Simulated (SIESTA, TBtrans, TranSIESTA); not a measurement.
# 3 layers of MgO(001) between Pt(100) leads (relaxed at zero bias, lead layers held): electron transport, part 2 of 4

A study of how the conductance of 3 layers of MgO(001) between Pt(100) leads (relaxed at zero bias, lead layers held) changes with the level of theory. The current runs along the third cell vector; the first and last atoms are layers of the leads.

SIESTA 5.4.2, TranSIESTA 5.4.2 and TBtrans 5.4.2; PBE, numerical atomic orbitals (DZP), PseudoDojo norm-conserving files converted to PSML; other levels are named step by step (the session's first sound run).

So far. Step 2 (Relaxation with the leads held): The path lists 7 of the run's 8 geometries; the energy of the last one is missing from the table. From the first geometry to the last the energy changes by -0.763 eV. Step 3 (One principal layer of the lead): SIESTA lists orbital radii in bohr. The longest on the lead's atoms, 6.39 bohr, is 3.38 Å, so two such orbitals overlap up to 6.77 Å; the nearest atoms of layers two apart are 10.12 Å apart.

### Step 4. Self-consistent junction, 0 V

This step: PBE, numerical atomic orbitals (DZP), PseudoDojo norm-conserving files converted to PSML; open system by non-equilibrium Green functions (TranSIESTA 5.4.2).

System of this step: 3 layers of MgO(001) between Pt(100) leads as built, then relaxed. The cell holds 19 atoms: 13 Pt, 3 O and 3 Mg. Its edges and angles: a = 2.807 Å, b = 2.807 Å, c = 32.280 Å, α = 90.0°, β = 90.0°, γ = 90.0°. Regions: left electrode layer, 4 atoms (4 Pt); scattering region, 11 atoms (5 Pt, 3 O and 3 Mg); right electrode layer, 4 atoms (4 Pt). The structure's axis is c.

The scattering region is made self-consistent with the leads attached; the density comes from a contour in the complex plane, and the charge is free to flow in or out.

DEV.fdf reads:

```
SystemLabel DEV
NumberOfAtoms 19
NumberOfSpecies 3
%block ChemicalSpeciesLabel
  1 78 Pt
  2 8 O
  3 12 Mg
%endblock ChemicalSpeciesLabel
LatticeConstant 1.0 Ang
%block LatticeVectors
  2.807214 0.000000 0.000000
  0.000000 2.807214 0.000000
  0.000000 0.000000 32.280000
%endblock LatticeVectors
AtomicCoordinatesFormat Ang
%block AtomicCoordinatesAndAtomicSpecies
  0.000000 0.000000 0.992500 1
  1.403607 1.403607 2.977500 1
  0.000000 0.000000 4.962500 1
  1.403607 1.403607 6.947500 1
  -0.000000 0.000000 8.833624 1
  1.403607 1.403607 10.769524 1
  1.403607 1.403607 13.075575 2
  0.000000 -0.000000 12.960266 3
  0.000000 -0.000000 15.143878 2
  1.403607 1.403607 15.143685 3
  1.403607 1.403607 17.220815 2
  -0.000000 0.000000 17.347561 3
  1.403607 1.403607 19.546314 1
  0.000000 0.000000 21.504408 1
  1.403607 1.403607 23.413937 1
  0.000000 0.000000 25.332500 1
  1.403607 1.403607 27.317500 1
  0.000000 0.000000 29.302500 1
  1.403607 1.403607 31.287500 1
%endblock AtomicCoordinatesAndAtomicSpecies
XC.Functional GGA
XC.Authors PBE
PAO.BasisSize DZP
PAO.EnergyShift 0.01 Ry
PAO.SplitNorm 0.15
Mesh.Cutoff 300 Ry
ElectronicTemperature 300 K
Spin non-polarized
MaxSCFIterations 200
SCF.MustConverge true
SCF.DM.Tolerance 0.002
SCF.H.Tolerance 0.03 eV
TS.SCF.DM.Tolerance 0.0001
TS.SCF.H.Tolerance 2.205e-04 Ry
SCF.Mixer.Method Pulay
SCF.Mixer.Weight 0.05
SCF.Mixer.History 10
WriteMullikenPop 1
%block kgrid.MonkhorstPack
  10 0 0 0.0
  0 10 0 0.0
  0 0 2 0.0
%endblock kgrid.MonkhorstPack
%block TS.Elecs
  Left
  Right
%endblock TS.Elecs
%block TS.Elec.Left
  HS ELEC.TSHS
  DM-init bulk
  chemical-potential Left
  semi-inf-direction -A3
  electrode-position 1
  bulk true
  Eta 0.0001 eV
  Out-of-core true
  tbt.Out-of-core false
%endblock TS.Elec.Left
%block TS.Elec.Right
  HS ELEC.TSHS
  DM-init bulk
  chemical-potential Right
  semi-inf-direction +A3
  electrode-position end -1
  bulk true
  Eta 0.0001 eV
  Out-of-core true
  tbt.Out-of-core false
%endblock TS.Elec.Right
%block TS.ChemPots
  Left
  Right
%endblock TS.ChemPots
%block TS.ChemPot.Left
  mu V/2
  contour.eq
    begin
      C-Left
      T-Left
    end
%endblock TS.ChemPot.Left
%block TS.Contour.C-Left
  part circle
  from -120.0 eV + V/2 to -10 kT + V/2
  points 40
  method g-legendre
%endblock TS.Contour.C-Left
%block TS.Contour.T-Left
  part tail
  from prev to inf
  points 10
  method g-fermi
%endblock TS.Contour.T-Left
%block TS.ChemPot.Right
  mu -V/2
  contour.eq
    begin
      C-Right
      T-Right
    end
%endblock TS.ChemPot.Right
%block TS.Contour.C-Right
  part circle
  from -120.0 eV - V/2 to -10 kT - V/2
  points 40
  method g-legendre
%endblock TS.Contour.C-Right
%block TS.Contour.T-Right
  part tail
  from prev to inf
  points 10
  method g-fermi
%endblock TS.Contour.T-Right
TS.Elecs.Neglect.Principal true
TS.Contours.Eq.Pole 2.5 eV
%block TS.Contours.nEq
  neq
%endblock TS.Contours.nEq
%block TS.Contour.nEq.neq
  part line
  from -|V|/2 - 5 kT to |V|/2 + 5 kT
  delta 0.02 eV
  method mid-rule
%endblock TS.Contour.nEq.neq
Diag.ParallelOverK true
SaveElectrostaticPotential true
DM.UseSaveDM true
SolutionMethod transiesta
TS.Voltage 0 eV
TS.SCF.dQ.Converge false
TS.Contours.nEq.Eta 0.005 eV
```

Run with:

```sh
OMP_NUM_THREADS=1 mpirun -n 4 siesta DEV.fdf > dzp.scf0.out
```

The program printed:

```text
[set-up: chosen lines alone; mixer, timer, moment and ruler lines and repeats of a warning are left out throughout]
                           *  WELCOME TO SIESTA  *
reinit: Reading from file DEV.fdf
reinit: System Label: DEV
Semicore shell(s) with  8 electrons included in the valence for Pt
Semicore shell(s) with  8 electrons included in the valence for Mg
# WARNING: This information might be incomplete!
siesta: System type = bulk
initatomlists: Number of atoms, orbitals, and projectors:     19   313   479
redata: Spin configuration                          = none
redata: Mesh Cutoff                                 =   300.0000 Ry
redata: Max. number of SCF Iter                     =      200
Total number of electrons:   282.000000
siesta: k-grid: Number of k-points = 116
Electrode: Left has very few k-points in the semi-infinite direction, at least 20 is recommended.
ts: Voltage                                         =    0.0000 Volts
ts: Electronic temperature                          =  300.000000 K
ts: Solution method                                 =    BTD
ts:           >> Electrodes <<
ts: >> Left
ts:   Semi-infinite direction for electrode         = negative wrt. E3
ts:   Chemical shift                                =    0.000000 eV
ts:   Electronic temperature                        =  300.000000 K
ts:   Bulk H, S in electrode region                 =    T
ts: >> Right
ts:   Semi-infinite direction for electrode         = positive wrt. E3
ts:   Chemical shift                                =    0.000000 eV
ts:   Electronic temperature                        =  300.000000 K
ts:   Bulk H, S in electrode region                 =    T
ts:            >> Residual contour <<
ts:    Number of poles                              =   16
ts:          >> Equilibrium contour <<
 Left principal cell is perfect!
 Right principal cell is perfect!
Attempting to read DM, EDM from TSDE file... Failed...
Attempting to read DM from file... Failed...
transiesta: Initialization run using siesta
InitMesh: MESH = 30 x 30 x 360 = 324000
InitMesh: Mesh cutoff (required, used) =   300.000   315.641 Ry
[...]
iscf     Eharris(eV)        E_KS(eV)     FreeEng(eV)     dDmax    Ef(eV) dHmax(eV)
   scf:    1   -51739.387886   -52176.810521   -52176.863694  1.197143  0.370054205.252389
   scf:    2   -37167.415607   -47759.705692   -47759.722257  1.720001  3.738112**********
   scf:    3   -51745.652170   -52276.919477   -52276.966494  1.274017 -0.299038 98.843542
   scf:    4   -51991.528159   -52240.582388   -52240.626912  0.474031  0.128304149.622179
   scf:    5   -51888.734372   -52181.102747   -52181.145800  0.255546  0.085728123.998613
   scf:    6   -52078.856115   -52285.361170   -52285.409148  0.331913 -0.095774126.566808
   scf:    7   -52355.913263   -52343.044214   -52343.102474  0.246972 -0.405474 87.830680
   scf:    8   -52065.956709   -52293.896651   -52293.953189  0.251055 -1.064199126.554071
   scf:    9   -52059.312926   -52317.478109   -52317.539101  0.326912 -1.338452130.092772
   scf:   10   -52320.983376   -52372.881733   -52372.936790  0.182462 -1.562977 37.756149
   scf:   11   -51414.769140   -52089.027397   -52089.070244  0.384893 -2.032413254.320881
   scf:   12   -52471.479790   -52368.515848   -52368.571884  0.179876 -2.232908 61.663696
   scf:   13   -52380.930451   -52383.810814   -52383.864957  0.084787 -2.622854  5.705954
   scf:   14   -52384.067227   -52384.047247   -52384.101039  0.021036 -2.722900  3.482702
   scf:   15   -52384.118977   -52384.104669   -52384.158084  0.007083 -2.727821  2.646149
   scf:   16   -52384.132766   -52384.137431   -52384.190416  0.007828 -2.730689  0.758643
   scf:   17   -52384.138215   -52384.139210   -52384.192298  0.002016 -2.730055  1.148871
   scf:   18   -52384.137831   -52384.139930   -52384.193266  0.012385 -2.743992  1.029934
   scf:   19   -52384.145846   -52384.144241   -52384.197655  0.003792 -2.740315  0.684167
   scf:   20   -52384.140229   -52384.144518   -52384.197944  0.002068 -2.743505  0.576658
   scf:   21   -52384.146307   -52384.146030   -52384.199455  0.001811 -2.738803  0.172774
   scf:   22   -52384.146283   -52384.146208   -52384.199630  0.001742 -2.735626  0.053817
   scf:   23   -52384.146079   -52384.146179   -52384.199622  0.000774 -2.735108  0.152263
   scf:   24   -52384.146364   -52384.146304   -52384.199743  0.000904 -2.738387  0.048778
[... further lines left out ...]
ts-q:   137.503    71.307     0.552    71.307     0.609 -0.281E-01
ts-scf:   12   -62196.899192   -62195.910926   -62195.910926  0.017116 -2.740754  2.965325
ts-q:   137.538    71.307     0.562    71.307     0.606  0.132E-01
ts-scf:   13   -62196.846514   -62196.384534   -62196.384534  0.005227 -2.740754  0.905051
ts-q:   137.548    71.307     0.564    71.307     0.601  0.191E-01
ts-scf:   14   -62196.243053   -62196.315838   -62196.315838  0.002772 -2.740754  0.164677
ts-q:   137.550    71.307     0.565    71.307     0.599  0.212E-01
ts-scf:   15   -62196.499038   -62196.407718   -62196.407718  0.001266 -2.740754  0.110557
ts-q:   137.549    71.307     0.565    71.307     0.599  0.212E-01
ts-scf:   16   -62196.455261   -62196.431521   -62196.431521  0.000491 -2.740754  0.034574
ts-q:   137.548    71.307     0.565    71.307     0.599  0.190E-01
ts-scf:   17   -62196.432167   -62196.431889   -62196.431889  0.001367 -2.740754  0.082558
ts-q:   137.549    71.307     0.565    71.307     0.599  0.200E-01
ts-scf:   18   -62196.450058   -62196.440987   -62196.440987  0.000362 -2.740754  0.023478
ts-q:   137.551    71.307     0.565    71.307     0.599  0.224E-01
ts-scf:   19   -62196.413017   -62196.427050   -62196.427050  0.001125 -2.740754  0.056420
ts-q:   137.550    71.307     0.565    71.307     0.598  0.209E-01
ts-scf:   20   -62196.383047   -62196.405048   -62196.405048  0.000200 -2.740754  0.005132
ts-q:   137.550    71.307     0.565    71.307     0.598  0.208E-01
ts-scf:   21   -62196.401256   -62196.403152   -62196.403152  0.000027 -2.740754  0.003349
ts-q:   137.550    71.307     0.565    71.307     0.599  0.208E-01
ts-scf:   22   -62196.415447   -62196.409300   -62196.409300  0.000099 -2.740754  0.003419
ts-q:   137.550    71.307     0.565    71.307     0.599  0.208E-01
ts-scf:   23   -62196.413321   -62196.411310   -62196.411310  0.000045 -2.740754  0.001099
SCF Convergence by DM+H criterion
max |DM_out - DM_in|         :     0.0000448415
max |H_out - H_in|      (eV) :     0.0010991065
     Q(TS) - Q(dev)          :     0.0207533945
SCF cycle converged after 23 iterations
[...]
siesta: E_KS(eV) =           -52380.4834
[...]
Max    5.926209    constrained
[...]
Max    5.926209    constrained
[...]
transiesta: Charge distribution, target =    282.00000
Total charge                  [Q]  :    282.02075
Device                        [D]  :    137.54995
Left                          [E1] :    71.30736
Left                 / device [C1] :     0.56491
Right                         [E2] :    71.30736
Right                / device [C2] :     0.59854
Other                         [O]  :      0.69264
Excess charge                [dQ]  :  2.07534E-02
[...]
siesta: Final energy (eV):
siesta:  Band Struct. =   -9267.732381
siesta:       Kinetic =   16867.393608
siesta:       Hartree =   11769.102667
siesta:         Edftu =       0.000000
siesta:       Eso     =       0.000000
siesta:    Ext. field =       0.000000
siesta:         Exch. =   -8834.020286
siesta:         Corr. =    -568.252183
siesta:     Bulk bias =       0.000000
siesta:   Exch.-corr. =   -9402.272470
siesta:  Ion-electron =  -42411.848799
siesta:       Ion-ion =  -29202.858440
siesta:       Ekinion =       0.000000
siesta: D3 dispersion =       0.000000
siesta:         Total =  -52380.483434
ts:         E-dN  =       0.000000
ts:     Band Stru =   -4515.314196
ts:       Kinetic =    8774.985128
ts:      Ion-elec =  -44135.368195
ts:         Total =  -62196.411310
siesta:         Fermi =      -2.740754
siesta: Atomic forces (eV/Ang):
siesta:      1    0.000000   -0.000000    0.010764
siesta:      2   -0.000000    0.000000    0.026175
siesta:      3    0.000000   -0.000000    0.163358
siesta:      4   -0.000000    0.000000    5.293618
siesta:      5    0.000000   -0.000000   -5.926209
siesta:      6    0.000000   -0.000003   -0.257782
siesta:      7   -0.000001    0.000006    0.023584
siesta:      8    0.000000   -0.000002    0.050118
siesta:      9   -0.000000    0.000003   -0.015123
siesta:     10    0.000000   -0.000003    0.180227
siesta:     11   -0.000001    0.000005   -0.002168
siesta:     12    0.000000   -0.000002   -0.074997
siesta:     13    0.000000   -0.000003    0.231492
siesta:     14    0.000000   -0.000000    0.167460
siesta:     15    0.000000   -0.000000    4.595118
siesta:     16   -0.000000    0.000000   -4.337670
siesta:     17    0.000000   -0.000000   -0.031249
siesta:     18   -0.000000    0.000000   -0.019954
siesta:     19   -0.000000   -0.000000   -0.005061
siesta: ----------------------------------------
siesta:    Tot   -0.000000    0.000000    0.071702
[...]
WARNING: BASIS_ENTHALPY and BASIS_HARRIS_ENTHALPY files are deprecated. They will be removed in future releases.
[...]
Mulliken Atomic Populations:
Atom #   charge [q] valence [e]  Species
     1     0.000000   18.000000  Pt
     2     0.000001   17.999999  Pt
     3    -0.006403   18.006403  Pt
     4     0.070266   17.929734  Pt
     5    -0.082497   18.082497  Pt
     6     0.029664   17.970336  Pt
     7    -0.952354    6.952354  O
     8     0.928437    9.071563  Mg
     9    -1.068266    7.068266  O
    10     1.078677    8.921323  Mg
    11    -0.945801    6.945801  O
    12     0.921368    9.078632  Mg
    13     0.022944   17.977056  Pt
    14    -0.008195   18.008195  Pt
    15    -0.055647   18.055647  Pt
    16     0.050188   17.949812  Pt
    17    -0.003136   18.003136  Pt
    18     0.000001   17.999999  Pt
    19    -0.000000   18.000000  Pt
--------------------
 Total    -0.020753
[...]
Job completed
Job completed
```

The job ended after 5.4 min (4 MPI ranks of Arm Neoverse V1, shared host; peak memory 0.98 GiB).

Numbers from this step:

```yaml
orbitals: 313
excess_charge_of_the_open_region: 0.0208 e
```

The open region is not held to a fixed charge; it ends 0.021 electron over neutrality, which is small.

(Continued in part 3 of 4.)

[Logs are printed without paths, hosts, clocks, repeated set-up lines and the standing remarks that a program may print on its own settings, such as how far it seeks lower states.]

[Hosts, paths, dates, database ids (printed as entryN), source tags and the programs' standing remarks are cut or masked in the printed files.]

[The hand estimate by Mott's formula is printed only where it lies within 25 % of the full integral.]
